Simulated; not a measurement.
Records of electronic-structure calculations. Some values are withheld and marked by numbers in brackets.

```
(KBr)2(NaI)1 [001] superlattice, started as rocksalt type: phonons and vibration
1.0
     3.16151    3.16151    0.00000
    -3.16151    3.16151    0.00000
     3.16151    0.00000    9.54668
Br I K Na
2 1 2 1
Direct
  0.50643 0.49357 0.98714
  0.82690 0.17310 0.34619
  0.16667 0.83333 0.66667
  0.99432 0.00568 0.01136
  0.33902 0.66098 0.32197
  0.66667 0.33333 0.66667
# method: DFT LDA, scalar-relativistic, plane waves, PAW
# program: unnamed code
# settings of one run: cutoff 420 eV, 8×8×8 k-mesh, fixed occupations
# cost: 4 runs, 14 min in all on 8 threads of Intel Xeon Platinum 8259CL at 2.50GHz (Skylake/Cascade Lake), shared host (the runs of this entry)
# notes: The structure was built from a prototype and need not be the compound’s stable phase. The program’s warnings: symmetry narrowed by fft grid. Spin-orbit coupling is left out, which can matter for the heavy elements here. The starting cell was built on a prototype and not taken from a measurement, so the phase need not exist. These are harmonic frequencies at zero temperature: anharmonic shifts, linewidths and thermal expansion are left out.
# space group after relaxation (within 0.01 Å): I4/mmm
# volume per atom: 31.8 Å³
# gap on the k-mesh: 3.79 eV
# highest optical mode at the zone centre (no LO-TO term): [1]
# top of the zone-centre spectrum with the field: 176 cm⁻¹
# lowest optical zone-centre mode: 32.7 cm⁻¹
# mean high-frequency dielectric constant: 3.03
# mean static dielectric constant: 5.91
# largest Born charge (third of the trace): 1.16 e
# imaginary modes at Γ (the only wavevector solved): none
```

Q: Give the missing entries.

[1] highest optical mode at the zone centre (no LO-TO term) ((KBr)2(NaI)1 [001] superlattice, started as rocksalt type): 142 cm⁻¹. Without the field, the optical modes at Γ span 33 to 142 cm⁻¹.

[Logs are printed without paths, hosts, clocks, repeated set-up lines and the standing remarks that a program may print on its own settings, such as how far it seeks lower states.]

[Hosts, paths, dates, database ids (printed as entryN), source tags and the programs' standing remarks are cut or masked in the printed files.]
